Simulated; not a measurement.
**Rh(111) / 1 layer Pd(111) / Rh(111): resistance against film thickness**

How does the resistance across the layers grow with the film in Rh(111) / 1 layer Pd(111) / Rh(111)?

Program: an electronic-structure code. Level of theory: plane-wave DFT, PBE, PAW files; ballistic transport by layer matching (Landauer), zero bias; PAW set soft_1, in the first sound run; inputs show where later runs differ. Results are calculated unless marked as measured.

## 1. Starting point

The cell holds 9 atoms: 8 Rh and 1 Pd. Its edges and angles: a = 2.689 Å, b = 2.689 Å, c = 19.915 Å, α = 90.0°, β = 90.0°, γ = 120.0°. It derives from Rh and Pd. Regions: lead, 8 atoms (8 Rh); films, 1 atom (1 Pd). The structure is stacked along c, and the current runs across the ab planes.

## 2. With 1 layer

The film is laid into the lead at the lead's in-plane lattice, and the cell closes on the lead's own image. The mesh across the current, 32×32, is finer than the density's, because channels open and close sharply across the zone. Energies from -1 to 1 eV in steps of 0.036 eV cover the slope of the Fermi function at 300 K, so the program can form a conductance.

The input, input.yaml:

```yaml
crystal:
  lattice:
    - [2.6891977995, 0.0, 0.0]
    - [-1.3445988998, 2.3289136102, 0.0]
    - [0.0, 0.0, 19.9151055257]
  atoms:
    - { symbol: Rh, position: [0.0, 0.0, 0.0551270192] }
    - { symbol: Rh, position: [0.3333333333, 0.6666666667, 0.1653810576] }
    - { symbol: Rh, position: [0.6666666667, 0.3333333333, 0.2756350959] }
    - { symbol: Rh, position: [0.0, 0.0, 0.3858891343] }
    - { symbol: Pd, position: [0.3333333333, 0.6666666667, 0.5] }
    - { symbol: Rh, position: [0.6666666667, 0.3333333333, 0.6141108657] }
    - { symbol: Rh, position: [0.0, 0.0, 0.7243649041] }
    - { symbol: Rh, position: [0.3333333333, 0.6666666667, 0.8346189424] }
    - { symbol: Rh, position: [0.6666666667, 0.3333333333, 0.9448729808] }
kpoints:
  mp_grid: { grid: [16, 16, 2] }
hamiltonian:
  xc: pbe
  pseudopotentials: { kind: paw, paw: { folder: soft_1 } }
scf:
  occupations: { method: fermi_dirac, width: 0.1 }
output:
  transmission: { leads: [[0, 1]], kmesh: [32, 32], e_range: [-1.0, 1.0], de: 0.036 }
  write_potential: true
  write_density: true
  volumetric_format: npy
  elf: true
```

On the command line:

```console
dft run input.yaml --threads 4 --pin off --max-ram 8192MiB --backend cpu --events-out ev --progress --plain --runs-dir out
```

Numbers of over 12 decimals in the logs are rounded to 6 here.

What it wrote:

```text
Engine: dft, aarch64-unknown-linux-gnu
Pseudopotentials: kind: paw
Pseudopotential: Rh, paw, valence charge 17, recommended cutoff 420 eV (normal), soft_1/Rh.paw
Pseudopotential: Pd, paw, valence charge 18, recommended cutoff 420 eV (normal), soft_1/Pd.paw
Functional definition: PBE
  parameter kappa = 0.804
  parameter beta = 0.066725
  exchange = pbe_x(kappa = kappa, mu = beta*pi^2/3)
  correlation = pbe_c(beta = beta)
Crystal: 9 atoms, lattice volume = 124.727 Å³
Basis set: ecut = 420 eV, 2485 PW (Γ)
Bands: 93, of which v1, the nominal top of the filled ones, is band 77 counted from 1 (76 counted from 0)
Symmetry: 12 space group operations
Space group: P-3m1 (ITA 164), of the structure as read, at distance tolerance 5.0e-5 Å
k-points: 60 of 512
Non-local potential: Rh, projectors of the file, l = 0: 3, l = 1: 2, l = 2: 2, l = 3: 1
Non-local potential: Pd, projectors of the file, l = 0: 2, l = 1: 2, l = 2: 2, l = 3: 1
PAW form: soft (Blöchl's): semilocal exchange-correlation on the pseudo side does not see the compensation charge
PAW one-centre angular grid: Rh, 590 points (default); XC on 64 Gauss nodes
PAW one-centre angular grid: Pd, 590 points (default); XC on 64 Gauss nodes
Initial density: superposition of atomic densities (chi_scale 0.1, normalization cell, long waves 21 % of neutral atoms (reshape's long-wave potential 1.21 eV rms, cloud 2.81 Å wide))
Initial wavefunctions: pseudopotential atomic-orbital guess
Functional: x = pbe(κ = 0.804, μ = 0.219515), c = pbe(β = 0.066725)
SCF iter   1: F=—  HF=-58203.762943 eV  |F-HF|=—  |Δ(HF+E_count)|=         —  Δρ=1.57e-1  dr2=2.55e2  ethr=3.10e-3  ⟨swp⟩=5.4  Hψ=18592  notcnv=0  defer=51
preconditioner: auto → Kerker (q_TF=auto, 2.826 Å⁻¹)  [metal: Δε(μ)=0.006 eV  Ē_g=6.954 eV  σ=0.100 eV  W_gap=0.01  n_scr=46 (ndim 8)  ℏωp=30.1 eV  f_vac=0.000  D(μ)=11.59/eV (n_scr^D=138)]
SCF iter   2: F=—  HF=-58198.175430 eV  |F-HF|=—  |Δ(HF+E_count)|=    5.59e0  Δρ=7.39e-2  dr2=8.89e1  ethr=3.10e-3  ⟨swp⟩=2.0  Hψ=10731  notcnv=0  defer=145
SCF iter   3: F=—  HF=-58196.486576 eV  |F-HF|=—  |Δ(HF+E_count)|=    1.69e0  Δρ=1.59e-2  dr2=7.02e-1  ethr=3.10e-3  ⟨swp⟩=2.2  Hψ=8688  notcnv=0  defer=145
SCF iter   4: F=—  HF=-58196.422805 eV  |F-HF|=—  |Δ(HF+E_count)|=   6.38e-2  Δρ=7.07e-3  dr2=1.97e0  ethr=4.56e-4  ⟨swp⟩=2.0  Hψ=6928  notcnv=0  defer=151  recentre
SCF iter   5: F=—  HF=-58196.408945 eV  |F-HF|=—  |Δ(HF+E_count)|=   1.39e-2  Δρ=2.03e-3  dr2=1.68e-1  ethr=4.56e-4  ⟨swp⟩=1.0  Hψ=5428  notcnv=0  defer=151
SCF iter   6: F=—  HF=-58196.407465 eV  |F-HF|=—  |Δ(HF+E_count)|=   1.48e-3  Δρ=5.27e-4  dr2=1.79e-3  ethr=1.09e-4  ⟨swp⟩=1.0  Hψ=5428  notcnv=0  defer=151
SCF iter   7: F=—  HF=-58196.407436 eV  |F-HF|=—  |Δ(HF+E_count)|=   2.86e-5  Δρ=1.43e-4  dr2=1.38e-4  ethr=1.16e-6  ⟨swp⟩=1.0  Hψ=5428  notcnv=0  defer=151
SCF iter   8: F=—  HF=-58196.407429 eV  |F-HF|=—  |Δ(HF+E_count)|=   6.86e-6  Δρ=5.61e-5  dr2=3.82e-5  ethr=8.95e-8  ⟨swp⟩=1.0  Hψ=5429  notcnv=0  defer=151
SCF iter   9: F=—  HF=-58196.407429 eV  |F-HF|=—  |Δ(HF+E_count)|=   2.25e-7  Δρ=1.53e-5  dr2=3.94e-6  ethr=2.48e-8  ⟨swp⟩=1.0  Hψ=5448  notcnv=0  defer=152
SCF iter  10: F=—  HF=-58196.407429 eV  |F-HF|=—  |Δ(HF+E_count)|=   5.40e-8  Δρ=4.62e-6  dr2=1.48e-7  ethr=2.56e-9  ⟨swp⟩=1.0  Hψ=5428  notcnv=0  defer=152
SCF iter  11: F=-58196.407429 eV  HF=-58196.407429 eV  |F-HF|=4.02e-9  |Δ(HF+E_count)|=   4.04e-9  Δρ=1.13e-6  dr2=4.69e-9  ethr=6.49e-11  ⟨swp⟩=7.8  Hψ=12872  notcnv=0
SCF 1 converged in 11 iterations: F = -58196.407429 eV  dr2 = 4.69e-9
  greatest PAW one-centre occupation: 1.000 electrons in one spin orbital (limit 2), on the Rh atom at site 6 (counted from 0), in its partial waves of l = 0
transmission: 368 of 3672 steps passed
transmission: 736 of 3672 steps passed
[...]
transmission: 3672 of 3672 steps passed
SCF converged after 11 iterations
Free energy (F): -58196.407429 eV
Harris-Foulkes:  -58196.407429 eV  (|F-HF|=4.02e-9)
Internal energy: -58195.982300 eV  (E = F + TS)
E sigma→0 (E₀):  -58196.194864 eV
Entropy (-TS):   -0.425129 eV (-47.237 meV/atom)
Fermi energy:    22.105331 eV
--- Per-component energies (eV) ---
  E_band       = -817.877332
  E_kinetic    = 4749.107900
  E_local      = -13605.720524  (includes V_loc(G=0)·N_el)
  E_nonlocal   = 2755.756720
  E_hartree    = 5112.034380
  E_xc         = -1754.508464
  E_vxc        = -2203.289033  (∫ρ·V_xc dr)
  E_paw        = -32637.139190  (= ΣΔE_a)
  E_vpaw       = -2737.800114  (= ΣTr[D̂ρ^β])
  E_aug_tail   = 0.001005  (compensation charges beyond the density's cutoff)
  E_ewald      = -22815.514126
  E_smearing   = -0.425129  (= −TS)
  E_closure    = 0.000000  (closes the sum)
  Σ components = -58196.407429   (vs F -58196.407429, Δ=0.00e0)
--- Band table (eV; the first three rows and the last of 60) ---
  k-point 0: bands = [... 73 lower, 21.0418, 21.0800, 21.0800, 21.1198, 21.1198, 21.2310, 21.2310, 21.7444, ... 12 higher]
  k-point 1: bands = [... 73 lower, 21.0586, 21.0586, 21.0990, 21.0990, 21.2260, 21.2720, 21.3534, 21.3534, ... 12 higher]
  k-point 2: bands = [... 73 lower, 20.8672, 21.0185, 21.0623, 21.1482, 21.1884, 21.2708, 21.3843, 21.3923, ... 12 higher]
  k-point 59: bands = [... 73 lower, 21.9541, 22.1034, 22.3096, 22.3256, 22.3517, 22.4522, 22.4733, 22.6480, ... 12 higher]
--- Transmission ---
  basis      : 55 plane waves across, 36 finite elements along
  points     : 102, standing for a mesh of 32 x 32
  filling    : by the input's occupations and mesh, since the crystals that have channels conduct as metals do. If one of these is a semiconductor, that mesh has misplaced its level
  energies   : 56 from -1.000000 to 0.980000 eV about the Fermi level, 0.036000 eV apart; the leads are filled to 0.000000 eV, and channels, transmission and decay are at 0.008000 eV
  crystal 0  : Rh1, at the sites [0, 1], period 2.1957 Å, over 17.57 Å; its Hamiltonian steps by up to 10.1 meV
    offset         : up to 0.0000 Å between an atom of the period and one for which it stands
    filled         : 14.4 meV under the level at which it is neutral
    channels       : 1.792969e0 a spin
    conductance    : 2.2227e15 S/m² at 300 K; may be off by some 0.0 % by where its bands' edges are placed, 3.0 % from the k-mesh, 0.3 % from the distance to neutral
    slowest decay  : 0.0824 /Å at (0.4062, 0.1562)
  junction   : crystal 0 to crystal 0, 0.70 to 18.42 Å
    transmission   : 1.197264e0 a spin
    conductance    : 1.4701e15 S/m² at 300 K (1.4832e15 on every other point, 1.4631e15 on every other energy)
    error estimate : 0.5 % from the energy spacing and 0.5 % from band edges of the leads and from resonances (wavevectors taken as independent; lower de), 2.2 % from the k-mesh, 4.6 % from the steps of its leads' Hamiltonians or their offsets (lay more layers), 0.2 % from the distance to neutral
    resistance     : 2.3032e-4 Ω µm² beyond half of each lead's own
```

Elapsed: 1.7 min, on 4 threads of Arm Neoverse V2, shared host; peak memory 0.82 GiB; 6.2 min of CPU time.

Reading the cycles: dr2 is the Hartree energy of the density residual (eV), the measure of convergence; HF is the Harris–Foulkes estimate of the energy, which meets the free energy F at convergence.

Numbers from this step:

| Quantity | Value |
| --- | --- |
| free energy | -58196.4074 eV |
| energy at zero smearing | -58196.1949 eV |
| Fermi energy | 22.11 eV |
| cell area | 6.263 Å² |
| step of the lead's potential | 10.1 meV |
| ballistic conductance of the lead | 2.22e15 S/m² |
| estimated errors of the lead's conductance | 0, 3, 0.3 % (band edges, k-mesh, distance from neutral) |
| lead conductance per cell | 1.797 G₀ |
| conductance of the junction | 1.47e15 S/m² |
| junction conductance per cell | 1.188 G₀ |
| estimated errors of the junction's conductance | 0.5, 0.5, 2.2, 4.6, 0.2 % (energy step, band edges, k-mesh, leads' steps, distance from neutral) |
| area resistance that the stack adds (contact term taken off, spin by spin) | 0.2303 fΩ m² |

Per spin. Table of transmission, zone mean by energy, zero at the Fermi level:

```
energy (eV)  transmission, zone mean
     -1.000                     1.33
     -0.928                     1.33
     -0.856                     1.30
     -0.784                     1.28
     -0.712                     1.27
     -0.676                     1.26
     -0.604                     1.27
     -0.532                     1.26
     -0.460                     1.22
     -0.388                     1.21
     -0.316                     1.21
     -0.244                     1.19
     -0.172                     1.17
     -0.100                     1.16
     -0.028                     1.18
      0.008                     1.20
      0.080                     1.18
      0.152                     1.15
      0.224                     1.15
      0.296                     1.18
      0.368                     1.14
      0.440                     1.08
      0.512                    0.999
      0.584                    0.913
      0.656                    0.825
      0.692                    0.760
      0.764                    0.684
      0.836                    0.625
      0.908                    0.567
      0.980                    0.548
```

Per spin. Table of open channels, zone mean, lead by energy, zero at the Fermi level:

```
energy (eV)  open channels, zone mean, lead
     -1.000                            1.80
     -0.892                            1.76
     -0.820                            1.68
     -0.712                            1.76
     -0.640                            1.74
     -0.532                            1.73
     -0.424                            1.71
     -0.352                            1.68
     -0.244                            1.71
     -0.136                            1.74
     -0.064                            1.76
      0.008                            1.79
      0.044                            1.82
      0.116                            1.83
      0.224                            1.89
      0.332                            1.96
      0.404                            1.96
      0.512                            1.89
      0.620                            1.47
      0.692                            1.30
      0.800                            1.02
      0.872                           0.935
      0.980                           0.659
```

Transmission over k1 and k2. At 0.0080 eV from the Fermi level.

Ten even steps from '_' (0.00) to '@' (2.58), each cell a mean:
```
##%%**++**==--------------**==++@@##==::::::::::::::::::::::..--
::++##++++++==------------++++++##++++..::____--..____..--____--
==**==++++++**++==++**++==++**++++++==**==::::------::--==--..--
----==++++**++++++++++++++++++****++**++------::....------__..::
------====++++++++++++++++++++++++++++++--------::..__----__..--
--------==++++++++++++++++++++++++++++++++==--------::..==::..--
--------****++++++++++++++++++++++++++++++**++--------::::__..--
==------==**++++++++++++++++++++++++++++++++**++--------==..__--
::**==++==++++++++++++++++++++++++++++++++++++++++==++++**::..::
**++==++++**++++++++++++++++++++++++++++++++++++++++**++==++++++
@@%%%%++++**++++++++++++++++++**##**++++++++++++++++++**++++%%@@
##**++++++++**++++++++++++++++++****++++++++++++++++++**++++++++
::::----**++**++++++++++++++++++++++++++++++++++++++++++++++++**
==--__::====----==++++++++++++++++++++++++++++++++++++++==----==
----..__::--------==****++++++++++++++++++++++++++++++**++------
----..::--..::--------++++++++++++++++++++++++++++++++++++------
----..__--::__::--------==++++++++++++++++++++++++++++++==------
----..__----::__::::------++****++++++++++++++++++++++****++----
==--..::--------::::::--==++++++**++**++++++**++++++****++++==++
::--____--::__..::--____----==++++++++++--======--==++++++++++++
**::__..::::::::::::::....::==**@@++==++--------------==++++%%##
@@**==::==--------------==..==%%@@##==--==--------------++::++%%
```
Columns: k1 (b1) from -0.5 to 0.469; rows upwards: k2 (b2) from -0.5 to 0.469.

Open channels over k1 and k2. At 0.0080 eV from the Fermi level.

Ten even steps from '_' (0.00) to '@' (3.00), each cell a mean:
```
%%%%##**%%**------------++%%****@@%%****--::--------------::++**
==**##******++------------******##****==--__..------------__..==
++%%****@@@@%%##****@@##****@@%%@@##**%%**------++**==****------
--====**@@%%**%%**%%@@@@%%%%%%**%%%%%%**==--------====**==------
--------##%%******##########********@@**--------------****------
--------****%%************************%%**==------------==------
--------%%@@@@************************##%%@@%%------------__::--
====----**%%@@****************************%%@@**==----====....--
==%%++++****@@******************************##%%********%%--++++
##******@@%%******************####****************%%%%##******##
@@%%%%**@@%%******************@@@@%%******************@@%%**%%@@
%%%%******%%####****************%%%%******************##@@******
==****==%%**####**%%********************************%%####****%%
++--::::**++----++**@@##****************************@@##**----**
----..__----------==@@@@%%**************************@@@@%%------
------::------------==**##%%************************@@####------
--------**==------------==**%%************************%%**------
--------==**--------------**@@####**##%%%%@@@@%%**##**##@@**----
==------****++**==------**%%**%%@@%%@@****%%@@****%%%%@@@@****%%
==--..__====--====--..__==++****######**============######****##
##**==..--------------..--****##@@****##==------------**##**%%##
@@%%**--++--------------++==**@@@@%%**++**------------==##==**@@
```
Columns: k1 (b1) from -0.5 to 0.469; rows upwards: k2 (b2) from -0.5 to 0.469.

Valence density in the ca plane at fractional y = 0.667, with atoms of Rh and Pd within 0.2 Å of it. It is the smooth field of the valence electrons, not physical close to the nuclei.

Ten steps, logarithmic in the rise over the least value, from '0' (0 e/Å³) to '9' (14 e/Å³), each cell a mean:
```
55421122111355421355420112110245532245531112
55421122111355421355420112110245532235531112
34311345321244311234311245421134421124321135
22112578631122100122111478742112210012211367
11113799852111000011102699962111100001111479
11113799851111000011112699962111100001111479
22112688741122100122111478852112210012211368
34311355421233211234311245421123321124321235
```
Columns run along c (16.0 Å, from fractional 0.04 to 0.84 of the cell), rows up along a (2.7 Å). Atoms in or near the plane, at fractional coordinates: Rh at (0.17, 0.33), Pd at (0.50, 0.33), Rh at (0.83, 0.33).

Electrostatic potential energy in the ca plane at fractional y = 0.667, with atoms of Rh and Pd within 0.2 Å of it. With pseudopotentials it is smooth inside the atoms' cores, unlike the true potential.

Ten even steps from '0' (-46 eV) to '9' (24 eV), each cell a mean:
```
55799999999855799865699999999975589975579999
55799999999855699865699999999975589975579999
77899866799877899977899976799987789987789986
99998511379998999999999742369998999999999841
99997200169999999999999510048999999999999610
99997200159999999999999510148999999999999610
99998411379999999999999732369999999999999841
77899855799977899977899976689987799987789975
```
Columns run along c (16.0 Å, from fractional 0.04 to 0.84 of the cell; values clipped at the 3rd and 97th percentile), rows up along a (2.7 Å). Atoms in or near the plane, at fractional coordinates: Rh at (0.17, 0.33), Pd at (0.50, 0.33), Rh at (0.83, 0.33).

ELF in the ca plane at fractional y = 0.667, with atoms of Rh and Pd within 0.2 Å of it. It is the smooth field of the valence electrons, not physical close to the nuclei.

Values, 5 rows by 16 columns, each cell a mean:
```
0.40 0.23 0.24 0.23 0.37 0.28 0.32 0.34 0.21 0.21 0.22 0.40 0.26 0.36 0.29 0.24
0.31 0.23 0.34 0.25 0.30 0.25 0.27 0.27 0.24 0.32 0.22 0.32 0.24 0.29 0.25 0.30
0.24 0.29 0.66 0.36 0.25 0.21 0.22 0.24 0.33 0.36 0.26 0.24 0.20 0.23 0.25 0.53
0.25 0.30 0.70 0.37 0.26 0.21 0.22 0.25 0.33 0.32 0.27 0.25 0.20 0.23 0.25 0.57
0.27 0.25 0.45 0.28 0.25 0.23 0.25 0.25 0.28 0.38 0.22 0.26 0.22 0.26 0.24 0.37
```
Columns run along c (16.0 Å, from fractional 0.04 to 0.84 of the cell), rows up along a (2.7 Å). Atoms in or near the plane, at fractional coordinates: Rh at (0.17, 0.33), Pd at (0.50, 0.33), Rh at (0.83, 0.33).

The lead's potential steps by 10 meV from period to period, small in itself. The program estimates the junction's conductance to 2.2 % from the k-mesh, 0.2 % from the leads' distance from neutral and 4.6 % from their steps.

By hand: 1/G − 1/G_lead = 1/1.470 − 1/2.223 = 0.230 fΩ m² with G in 10¹⁵ S/m².

(Part 1 of 3 ends here.)

[Logs are printed without paths, hosts, clocks, repeated set-up lines and the standing remarks that a program may print on its own settings, such as how far it seeks lower states.]

[Hosts, paths, dates, database ids (printed as entryN), source tags and the programs' standing remarks are cut or masked in the printed files.]
